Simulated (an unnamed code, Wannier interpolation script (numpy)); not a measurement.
# Spin Hall response of 1T WSe2 monolayer, part 2 of 2

Wanted: a Wannier model of 1T WSe2 monolayer with spin–orbit coupling and its spin Hall conductivity.

unnamed code; PBE with U = 6 eV on W, plane waves, spinors with spin–orbit coupling; Wannier interpolation.

So far. Step 5 (Topological invariants): The Z₂ index is 1: the filled bands are those of a quantum spin Hall system, with protected edge states across the direct gap. But these bands overlap the next ones in energy by 0.20 eV, so the system conducts: the index belongs to the lowest 46 bands, and no quantised response follows. Step 6 (Wannier functions): The run wrote the overlaps, projections and energies for the next step.

## Step 7: Berry-phase sums

Level of this step: Wannier interpolation of PBE+U plane-wave DFT on spinors with spin-orbit coupling, PAW potentials; rigid bands, intrinsic parts (Wannier interpolation script (numpy)).

The spin Berry curvature peaks sharply where spin–orbit coupling splits states near the Fermi energy, so the sum is repeated on finer meshes, and a temperature smooths the occupation step.

A script picks the subspace from the projections, lowers the spread by a short descent, and takes spin and orbital operators from the orthonormalised projections. Pairs of states closer than 0.02 eV are damped in the spin and orbital sums (the key broadening serves the optics alone). Meshes are rounded to multiples of the Wannier mesh, and the results are averaged over the point group, which imposes its zeros and equalities. The tops of the windows are set anew from the energies on the Wannier mesh. The cell holds 16.2 Å along the normal, vacuum included. Logs give S/cm of that cell; tables and results give the sheet's conductance, and components with a current or field along the normal have no meaning.

Input file berry.in:

```
seed = w
model = projections
fermi_energy = 2.75229
temperature = 100
threads = 4
electrons = 18
meshes = 55 55 1  125 125 1  185 185 1
reduce_mesh = true
outer_window = -12.8 13.28
frozen_window = -12.8 5.75
subspace_iterations = 15
spread_steps = 150
start = atomic
broadening = 0.1
bands_file = bands.tsv
path = 0 0 0  0.5 -0 -0  0.33333333 0.33333333 -0  0 0 0
check_window = 1.5
```

Run with:

```sh
python berry.py berry.in
```

The program printed:

```text
Wannier interpolation of Berry-phase quantities

 bands 76, functions 28, k-points 25 (5 5 1), neighbours 8
 states in the outer window: 44 to 46; frozen: 22 to 24
 subspace: Omega_I = 40.7371 A^2 after 15 iterations; least singular value of the projections 3.70e-01; spread descent 150 steps; share on the trial orbitals 0.9879
 total spread 47.9418 A^2
   n      centre (A)                     spread (A^2)
   1    0.0001    0.0001    8.1255     2.6831
   2    0.0002    0.0000    8.1253     2.6804
   3   -0.0002    0.0001    8.1258     2.3625
   4   -0.0001    0.0001    8.1258     2.3643
   5    0.0000    0.0000    8.1250     1.6855
   6   -0.0002    0.0000    8.1249     1.6855
[...]
sums are averaged over 24 operations of the point group (12 with time reversal)
 Fermi level of the model for 18 electrons at 100 K: 2.8041 eV (+52 meV from the typed one)

 bands on the path within 1.5 eV of the Fermi level: miss against the run's own, r.m.s. 47.7 meV, largest 189 meV (452 levels)
 model ready after 5 s

 anomalous Hall conductivity at the Fermi level (S/cm)
   mesh            T = 0: yz          zx          xy    |  T: yz          zx          xy       seconds   points summed
   55   55    1          0.0         0.0         0.0  |         0.0         0.0         0.0       1.3      3025
  125  125    1          0.0         0.0         0.0  |         0.0         0.0         0.0       0.8      1625
  185  185    1          0.0         0.0         0.0  |         0.0         0.0         0.0       1.5      3325
 mesh 55 55 1: spin Hall z:xy x:yz y:zx    -302.7     -30.8      18.8; orbital     430.8     109.2     798.2; Nernst   0.000   0.000   0.000
 mesh 125 125 1: spin Hall z:xy x:yz y:zx    -277.2     -32.1      12.9; orbital     395.3     112.3     736.0; Nernst   0.000   0.000   0.000
 mesh 185 185 1: spin Hall z:xy x:yz y:zx    -277.8     -32.1      12.8; orbital     395.2     112.4     735.3; Nernst   0.000   0.000   0.000
 largest part removed by the averaging on the shifted mesh 55 55 1 (noise of model and mesh): ahc 1, shc 87, ohc 307

 at the Fermi level, T = 100 K: states below 18.000, density of states 0.766 /eV a cell
[...]
plasma energies xx yy zz (eV):    0.550    0.550    0.000
[...]
spin Hall conductivity ((hbar/e) S/cm); rows current, columns field
   x      -233.0        0.0        0.0
             0.0      233.0      -32.1
             0.0      -12.8        0.0
   y         0.0      233.0       32.1
           233.0        0.0        0.0
            12.8        0.0        0.0
   z         0.0     -277.8        0.0
           277.8        0.0        0.0
             0.0        0.0        0.0
 orbital (atom-centred) Hall conductivity ((hbar/e) S/cm); rows current, columns field
   x      -172.8        0.0        0.0
             0.0      172.8      112.4
             0.0     -735.3        0.0
   y         0.0      172.8     -112.4
           172.8        0.0        0.0
           735.3        0.0        0.0
   z         0.0      395.2        0.0
          -395.2        0.0        0.0
             0.0        0.0        0.0
[...]
done after 8 s
```

Elapsed: 8.7 s, on 4 threads of Arm Neoverse V1, shared host; peak memory 0.15 GiB; 20 s of CPU time.

Counting electrons on the dense mesh moves the Fermi energy by +52 meV from the typed one; the mesh and smearing of the self-consistent run and the miss of the model all enter. All sums of the script use the moved value.

The model follows the run's bands within 1.5 eV of the Fermi energy to 48 meV r.m.s. and 189 meV at worst, inside the 50 and 400 meV that were set as limits.

Wannier model against the run's bands. The electronic bands at the labelled points (eV, zero at the Fermi level of the self-consistent run; # counts the bands kept):

```
          point    #11    #12    #13    #14   #15   #16   #17   #18
              Γ  -1.19  -1.19   0.10   0.10  0.42  0.42  0.48  0.48
0.47 of the way  -2.29  -2.29  -1.04  -1.03  0.23  0.24  1.66  1.66
              M  -2.67  -2.66  -1.34  -1.33  0.81  0.84  2.44  2.48
0.53 of the way  -3.24  -3.24  -1.19  -1.19  0.84  0.85  2.29  2.29
              K  -3.91  -3.91  -0.89  -0.88  0.81  0.82  2.11  2.12
0.53 of the way  -2.23  -2.22  -1.16  -1.14  0.13  0.15  1.72  1.73
              Γ  -1.19  -1.19   0.10   0.10  0.42  0.42  0.48  0.48
```

The same for DFT:

```
point    #11    #12    #13    #14   #15   #16   #17   #18
    Γ  -1.19  -1.19   0.10   0.10  0.42  0.42  0.48  0.48
    M  -2.68  -2.68  -1.39  -1.39  1.00  1.00  2.68  2.68
    K  -3.79  -3.79  -0.93  -0.93  0.69  0.69  1.92  1.92
    Γ  -1.19  -1.19   0.10   0.10  0.42  0.42  0.48  0.48
```

On the meshes from coarse to fine the spin Hall component z:xy at 100 K reads -1.270, -1.163 and -1.165 (hbar/e) e²/h. The last step changes it by under 1 %, so at the Fermi energy the sum has settled for this model.

T = 100 K, mesh [185, 185, 1]. The spin Hall conductivity, z:xy by shift of the Fermi energy, zero at the neutral filling:

```
shift of the Fermi energy (eV)  spin Hall conductivity, z:xy ((hbar/e) e²/h)
                         -1.50                                         -1.39
                         -1.35                                         -1.11
                         -1.20                                        -0.981
                         -1.05                                         -1.26
                         -0.95                                         -1.26
                         -0.80                                         -1.36
                         -0.65                                         -1.45
                         -0.50                                         -1.51
                         -0.35                                         -1.55
                         -0.20                                         -1.57
                         -0.05                                         -1.42
                          0.00                                         -1.17
                          0.05                                         -0.57
                          0.20                                        -0.696
                          0.35                                         -1.15
                          0.50                                        -0.984
                          0.65                                        -0.707
                          0.80                                        -0.592
                          0.95                                         0.038
                          1.05                                         0.003
                          1.20                                         0.026
                          1.35                                         0.047
                          1.50                                         0.097
```

## Step 8: A changed input

One choice of the model is changed to see whether the results hang on it: a narrow outer window.

Edit berry.in of step 7 so:

```diff
@@ -6,5 +6,4 @@
 electrons = 18
-meshes = 55 55 1  125 125 1  185 185 1
+meshes = 55 55 1  125 125 1
 reduce_mesh = true
-outer_window = -12.8 13.28
 frozen_window = -12.8 5.75
@@ -14,2 +13,3 @@
 broadening = 0.1
+outer_window = -12.8 8.81
 bands_file = bands.tsv
```

Run with:

```sh
python berry.py berry.in
```

The program printed:

```text
Wannier interpolation of Berry-phase quantities

 bands 76, functions 28, k-points 25 (5 5 1), neighbours 8
 states in the outer window: 30 to 34; frozen: 22 to 24
 subspace: Omega_I = 47.0908 A^2 after 13 iterations; least singular value of the projections 3.44e-01; spread descent 150 steps; share on the trial orbitals 0.9956
 total spread 57.0868 A^2
   n      centre (A)                     spread (A^2)
   1    0.0000    0.0000    8.1249     5.9979
   2    0.0000    0.0000    8.1249     5.9982
   3    0.0000    0.0000    8.1250     1.9378
   4    0.0000    0.0000    8.1250     1.9378
   5    0.0000    0.0000    8.1250     2.0584
   6    0.0000    0.0000    8.1250     2.0584
[...]
sums are averaged over 24 operations of the point group (12 with time reversal)
 Fermi level of the model for 18 electrons at 100 K: 2.7749 eV (+23 meV from the typed one)

 bands on the path within 1.5 eV of the Fermi level: miss against the run's own, r.m.s. 63.1 meV, largest 202 meV (452 levels)
 model ready after 4 s

 anomalous Hall conductivity at the Fermi level (S/cm)
   mesh            T = 0: yz          zx          xy    |  T: yz          zx          xy       seconds   points summed
   55   55    1          0.0         0.0         0.0  |         0.0         0.0         0.0       1.5      3025
  125  125    1          0.0         0.0         0.0  |         0.0         0.0         0.0       0.8      1625
 mesh 55 55 1: spin Hall z:xy x:yz y:zx    -282.8     -31.4       6.8; orbital     336.0     115.8     582.2; Nernst   0.000   0.000   0.000
 mesh 125 125 1: spin Hall z:xy x:yz y:zx    -260.1     -31.4      10.2; orbital     371.8     116.5     587.5; Nernst   0.000   0.000   0.000
 largest part removed by the averaging on the shifted mesh 55 55 1 (noise of model and mesh): ahc 1, shc 47, ohc 100

 at the Fermi level, T = 100 K: states below 17.998, density of states 1.091 /eV a cell
[...]
plasma energies xx yy zz (eV):    0.710    0.710    0.000
[...]
spin Hall conductivity ((hbar/e) S/cm); rows current, columns field
   x      -101.0        0.0        0.0
             0.0      101.0      -31.4
             0.0      -10.2        0.0
   y         0.0      101.0       31.4
           101.0        0.0        0.0
            10.2        0.0        0.0
   z         0.0     -260.1        0.0
           260.1        0.0        0.0
             0.0        0.0        0.0
 orbital (atom-centred) Hall conductivity ((hbar/e) S/cm); rows current, columns field
   x        97.7        0.0        0.0
             0.0      -97.7      116.5
             0.0     -587.5        0.0
   y         0.0      -97.7     -116.5
           -97.7        0.0        0.0
           587.5        0.0        0.0
   z         0.0      371.8        0.0
          -371.8        0.0        0.0
             0.0        0.0        0.0
[...]
done after 7 s
```

Run time: 7 s. Hardware: 4 threads; peak memory 0.15 GiB.

This step gave:

```yaml
gauge_invariant_spread: 47.09 Å²
miss_along_the_path_near_the_fermi_energy_r_m_s: 0.06312 eV
miss_along_the_path_near_the_fermi_energy_largest: 0.2018 eV
total_spread: 57.09 Å²
```

The miss along the path goes from 48 to 63 meV r.m.s. That is beyond the limits, so its sums don't count.

## Step 9: A changed input

One choice of the model is changed to see whether the results hang on it: another start of the spread descent.

Edit berry.in of step 8 so:

```diff
@@ -8,2 +8,3 @@
 reduce_mesh = true
+outer_window = -12.8 13.28
 frozen_window = -12.8 5.75
@@ -11,5 +12,4 @@
 spread_steps = 150
-start = atomic
 broadening = 0.1
-outer_window = -12.8 8.81
+start = sp3
 bands_file = bands.tsv
```

Run with:

```sh
python berry.py berry.in
```

The program printed:

```text
Wannier interpolation of Berry-phase quantities

 bands 76, functions 28, k-points 25 (5 5 1), neighbours 8
 states in the outer window: 44 to 46; frozen: 22 to 24
 subspace: Omega_I = 40.7371 A^2 after 15 iterations; least singular value of the projections 3.70e-01; spread descent 150 steps; share on the trial orbitals 0.9879
 total spread 47.7308 A^2
   n      centre (A)                     spread (A^2)
   1   -0.0002    0.0003    8.1253     2.1490
   2   -0.0002    0.0003    8.1253     2.1490
   3    0.0000    0.0000    8.1251     2.3724
   4    0.0000    0.0000    8.1251     2.3724
   5    0.0001    0.0000    8.1249     1.6830
   6    0.0001    0.0000    8.1249     1.6830
[...]
sums are averaged over 24 operations of the point group (12 with time reversal)
 Fermi level of the model for 18 electrons at 100 K: 2.8206 eV (+68 meV from the typed one)

 bands on the path within 1.5 eV of the Fermi level: miss against the run's own, r.m.s. 41.9 meV, largest 160 meV (450 levels)
 model ready after 4 s

 anomalous Hall conductivity at the Fermi level (S/cm)
   mesh            T = 0: yz          zx          xy    |  T: yz          zx          xy       seconds   points summed
   55   55    1          0.0         0.0         0.0  |         0.0         0.0         0.0       1.5      3025
  125  125    1          0.0         0.0         0.0  |         0.0         0.0         0.0       0.8      1625
 mesh 55 55 1: spin Hall z:xy x:yz y:zx    -339.1     -27.6      15.9; orbital     274.5     113.6     663.9; Nernst   0.000   0.000   0.000
 mesh 125 125 1: spin Hall z:xy x:yz y:zx    -338.6     -29.9      14.2; orbital     266.9     116.3     676.8; Nernst   0.000   0.000   0.000
 largest part removed by the averaging on the shifted mesh 55 55 1 (noise of model and mesh): ahc 3, shc 42, ohc 63

 at the Fermi level, T = 100 K: states below 17.999, density of states 0.565 /eV a cell
[...]
plasma energies xx yy zz (eV):    0.426    0.426    0.000
[...]
spin Hall conductivity ((hbar/e) S/cm); rows current, columns field
   x      -202.6        0.0        0.0
             0.0      202.6      -29.9
             0.0      -14.2        0.0
   y         0.0      202.6       29.9
           202.6        0.0        0.0
            14.2        0.0        0.0
   z         0.0     -338.6        0.0
           338.6        0.0        0.0
             0.0        0.0        0.0
 orbital (atom-centred) Hall conductivity ((hbar/e) S/cm); rows current, columns field
   x       -21.1        0.0        0.0
             0.0       21.1      116.3
             0.0     -676.8        0.0
   y         0.0       21.1     -116.3
            21.1        0.0        0.0
           676.8        0.0        0.0
   z         0.0      266.9        0.0
          -266.9        0.0        0.0
             0.0        0.0        0.0
[...]
done after 7 s
```

The job ended after 7.1 s (4 threads; peak memory 0.15 GiB).

This step gave:

| Quantity | Value |
| --- | --- |
| gauge-invariant spread | 40.74 Å² |
| miss along the path near the Fermi energy, r.m.s. | 0.04188 eV |
| miss along the path near the Fermi energy, largest | 0.1598 eV |
| total spread | 47.73 Å² |

On the same mesh the spin Hall value goes from -1.16 to -1.42 (hbar/e) e²/h, a change of 22 %, so this choice matters.

## Step 10: A check by hand

The log gives -277.8 (ħ/e) × S/cm for a cell 16.25 Å high. A sheet's conductance is that value times the height: -277.8 S/cm × 16.25×10⁻⁸ cm = -4.514×10⁻⁵ S. One quantum is e²/h = 3.874×10⁻⁵ S, so the sheet carries -1.165 (ħ/e) × e²/h, whatever the vacuum.

## Step 11: Outcome

| Item | Value |
| --- | --- |
| spin Hall conductivity z:xy (spin:current,field) at 100 K | -1.165 (hbar/e) e²/h |
| Wannier functions | 28, miss along the path 48 meV r.m.s. near the Fermi energy |
| direct gap above the lowest 46 bands | open |
| Z₂ index of the sheet | 1 |

What this shows: The spin Hall conductivity z:xy is -1.17 (hbar/e) e²/h. Within ±1.0 eV this spin Hall component is largest in size, about -1.6, with the Fermi energy shifted by -0.25 eV; away from zero shift the mesh wasn't checked. The Z₂ index is 1: the filled bands are those of a quantum spin Hall system, with protected edge states across the direct gap. But these bands overlap the next ones in energy by 0.20 eV, so the system conducts: the index belongs to the lowest 46 bands, and no quantised response follows. Semilocal functionals can invert narrow gaps falsely. Only the intrinsic part is computed; wherever there are carriers, scattering adds side-jump and skew parts of either sign.

[Logs and program files are shortened in this print: banners, set-up blocks, solver, clock and traceback lines can be left out without a mark of their own.]

[Logs are printed without paths, hosts, clocks, repeated set-up lines and the standing remarks that a program may print on its own settings, such as how far it seeks lower states.]

[Hosts, paths, dates, database ids (printed as entryN), source tags and the programs' standing remarks are cut or masked in the printed files.]

[Where a cell is said to come from a database of computed structures, the database is the Materials Project.]

[Lattice constants of own cells that a recipe calls measured were typed without a cited source.]
